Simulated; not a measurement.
# 1T-HgI2 monolayer in a perpendicular field, part 2 of 2

What dipole does a perpendicular field induce in the 1T-HgI2 monolayer, and does the gap follow? A positive field points along +c.

Plane-wave DFT, PBEsol-D3(BJ), built-in PAW (the session's first sound run).

So far, gap along the path (eV): 1.29 in steps 3, 5, 6, 7 and 8.

### Step 10. With spin-orbit coupling, k-mesh 12×12×1 (continued)

The electronic bands at the labelled points (eV, zero at the Fermi level of the run, which the smearing sets inside the gap):

| point | band 51 | band 52 | band 53 | band 54 | band 55 | band 56 | band 57 | band 58 |
| --- | --- | --- | --- | --- | --- | --- | --- | --- |
| Γ | -1.07 | -1.07 | -0.50 | -0.50 | 1.18 | 1.18 | 3.33 | 3.33 |
| halfway | -1.06 | -1.06 | -0.60 | -0.60 | 1.28 | 1.28 | 3.49 | 3.49 |
| end | -1.20 | -1.20 | -0.77 | -0.77 | 1.48 | 1.48 | 3.80 | 3.80 |

The gap is 1.06 eV. The band edges sampled here don't span that gap, so no ionisation energy or affinity is read off.

### Step 11. With spin-orbit coupling, k-mesh 12×12×1, field 0.2 V/Å

The same in a field along the normal.

Contents of input.yaml:

```yaml
crystal:
  lattice:
    - [4.1878384585, 0.0, 0.0]
    - [-2.0939192293, 3.626774492, 0.0]
    - [0.0, 0.0, 21.4867655785]
  atoms:
    - { symbol: I, position: [0.6666666667, 0.3333333333, 0.4188624838] }
    - { symbol: Hg, position: [0.0, 0.0, 0.5] }
    - { symbol: I, position: [0.3333333333, 0.6666666667, 0.5811375162] }
kpoints:
  mp_grid: { grid: [12, 12, 1] }
  band_path: { path: [[0, 0, 0], [0.12, 0, 0]], npoints: 24 }
hamiltonian:
  xc: pbe
  pseudopotentials: { kind: paw_fr }
magnetization:
  noncollinear: true
  spin_orbit: true
scf:
  occupations: { method: fermi_dirac, width: 0.05 }
  convergence: { dr2_threshold: 1.0e-09 }
efield:
  axis: 3
  dipole_correction: true
  ramp_position: 0.97
  ramp_width: 0.06
  amplitude: 0.2
output:
  write_potential: true
  write_density: true
  volumetric_format: npy
```

Run with:

```
dft run input.yaml --threads 4 --pin off --max-ram 6144MiB --backend cpu --events-out ev --progress --plain --runs-dir out
```

The job ended after 73 s (4 threads of Arm Neoverse V2, shared host; peak memory 2 GiB; 4.8 min of CPU time).

This step gave:

- dipole along the normal: 0.09509 e·Å
- gap along the path: 1.674 eV
- smallest direct gap along the path: 1.674 eV
- gap, the smaller of path and mesh: 1.057 eV

The dipole is 0.0951 e·Å, and the gap 1.057 eV.

### Step 12. The same run with other settings

This step: plane-wave DFT, PBEsol-D3(BJ), built-in PAW, but for the change named below.

A run with a changed input: it repeats the earlier run at 0.1 V/Å with kpoints.mp_grid.grid from [18, 18, 1] to [12, 12, 1] and hamiltonian.xc from pbesol to rpbe.

input.yaml, the sections that differ from step 11:

```yaml
kpoints:
  mp_grid: { grid: [12, 12, 1] }
  band_path:
    path: [[0, 0, 0], [0.5, 0, 0], [0.33333333, 0.33333333, 0], [0, 0, 0]]
    npoints: 16
hamiltonian:
  xc: rpbe
  dispersion: d3bj
scf:
  occupations: { method: fermi_dirac, width: 0.05 }
  convergence: { dr2_threshold: 1.0e-10 }
efield:
  axis: 3
  dipole_correction: true
  ramp_position: 0.97
  ramp_width: 0.06
  amplitude: 0.1
# crystal, output: as in step 11
# magnetization: removed
```

Elapsed: 13 s, on 4 threads; peak memory 0.65 GiB; 51 s of CPU time.

| quantity | this run | earlier run | difference |
| --- | --- | --- | --- |
| dipole along the normal (e·Å) | 0.04731 | 0.04735 | -3.7e-5 |
| gap along the path (eV) | 1.399 | 1.291 | 0.11 |
| smallest direct gap along the path (eV) | 1.664 | 1.563 | 0.10 |

What moves beyond 0.01 in its unit (for the dipole 0.5 % and 5e-5 e·Å): gap along the path (+0.109 eV) and smallest direct gap along the path (+0.1 eV).

The change shows in the results, which are not taken further.

### Step 13. The same run with other settings

Another changed input: it repeats the earlier run at 0.1 V/Å with scf.initial_density.chi_scale to 0.0, hamiltonian.pseudopotentials to kind: paw_fr and magnetization to noncollinear: true, spin_orbit: true.

input.yaml: that of step 12 with these lines changed.

```diff
@@ -10,3 +10,3 @@
 kpoints:
-  mp_grid: { grid: [12, 12, 1] }
+  mp_grid: { grid: [18, 18, 1] }
   band_path:
@@ -15,4 +15,5 @@
 hamiltonian:
-  xc: rpbe
+  xc: pbesol
   dispersion: d3bj
+  pseudopotentials: { kind: paw_fr }
 scf:
@@ -20,2 +21,3 @@
   convergence: { dr2_threshold: 1.0e-10 }
+  initial_density: { chi_scale: 0.0 }
 efield:
@@ -30 +32,4 @@
   volumetric_format: npy
+magnetization:
+  noncollinear: true
+  spin_orbit: true
```

It took 2.2 min on 4 threads; peak memory 2.6 GiB.

This step gave:

```yaml
dipole_along_the_normal: 0.04751 e·Å
gap_along_the_path: 1.013 eV
smallest_direct_gap_along_the_path: 1.444 eV
gap_the_smaller_of_path_and_mesh: 1.013 eV
```

Electronic bands along the path, in eV, zero at the Fermi level of the run, which the smearing sets inside the gap:

| point | band 51 | band 52 | band 53 | band 54 | band 55 | band 56 | band 57 | band 58 |
| --- | --- | --- | --- | --- | --- | --- | --- | --- |
| Γ | -1.05 | -1.05 | -0.47 | -0.47 | 1.16 | 1.16 | 3.23 | 3.23 |
| halfway | -1.66 | -1.65 | -0.89 | -0.89 | 1.36 | 1.36 | 3.90 | 3.90 |
| M | -1.58 | -1.58 | -0.90 | -0.90 | 0.54 | 0.54 | 3.77 | 3.77 |
| halfway | -1.65 | -1.64 | -1.23 | -1.23 | 0.93 | 0.93 | 4.42 | 4.43 |
| K | -1.63 | -1.61 | -1.48 | -1.47 | 1.10 | 1.11 | 4.62 | 4.63 |
| halfway | -1.50 | -1.49 | -1.19 | -1.18 | 1.45 | 1.45 | 4.36 | 4.44 |
| Γ | -1.05 | -1.05 | -0.47 | -0.47 | 1.16 | 1.16 | 3.23 | 3.23 |

| quantity | this run | earlier run | difference |
| --- | --- | --- | --- |
| dipole along the normal (e·Å) | 0.04751 | 0.04735 | 1.6e-4 |
| gap along the path (eV) | 1.013 | 1.291 | -0.28 |
| smallest direct gap along the path (eV) | 1.444 | 1.563 | -0.12 |

What moves beyond 0.01 in its unit (for the dipole 0.5 % and 5e-5 e·Å): gap along the path (-0.277 eV) and smallest direct gap along the path (-0.119 eV).

### Step 14. Summary of results

| Item | Value |
| --- | --- |
| gap without field | 1.29 eV |
| ionisation energy, upper face | 5.91 eV |
| electron affinity, upper face | 4.62 eV |
| equivalent conductor thickness, atoms held | 5.64 Å |

The induced dipole equals that of a perfect conductor 5.64 Å thick, while the outer atoms lie 3.49 Å apart; an out-of-plane ε follows only once a thickness t is chosen, by 1 − 1/ε = 5.64 Å / t. The gap stays within 0.01 eV of 1.29 eV over the fields run, up to 0.35 V/Å in size. Semilocal functionals give gaps that are too small, and excitons are not included. Spin-orbit coupling enters in a check alone. With this functional, D3(BJ) tends to leave the relaxed cell short of measured lattice constants, by some per cent.

[Logs are printed without paths, hosts, clocks, repeated set-up lines and the standing remarks that a program may print on its own settings, such as how far it seeks lower states.]

[Hosts, paths, dates, database ids (printed as entryN), source tags and the programs' standing remarks are cut or masked in the printed files.]

[Maps of the electrostatic potential energy from the program leave out the sawtooth potential of an applied field or a dipole correction, so their vacuum need not be flat; planar profiles and work functions include it.]
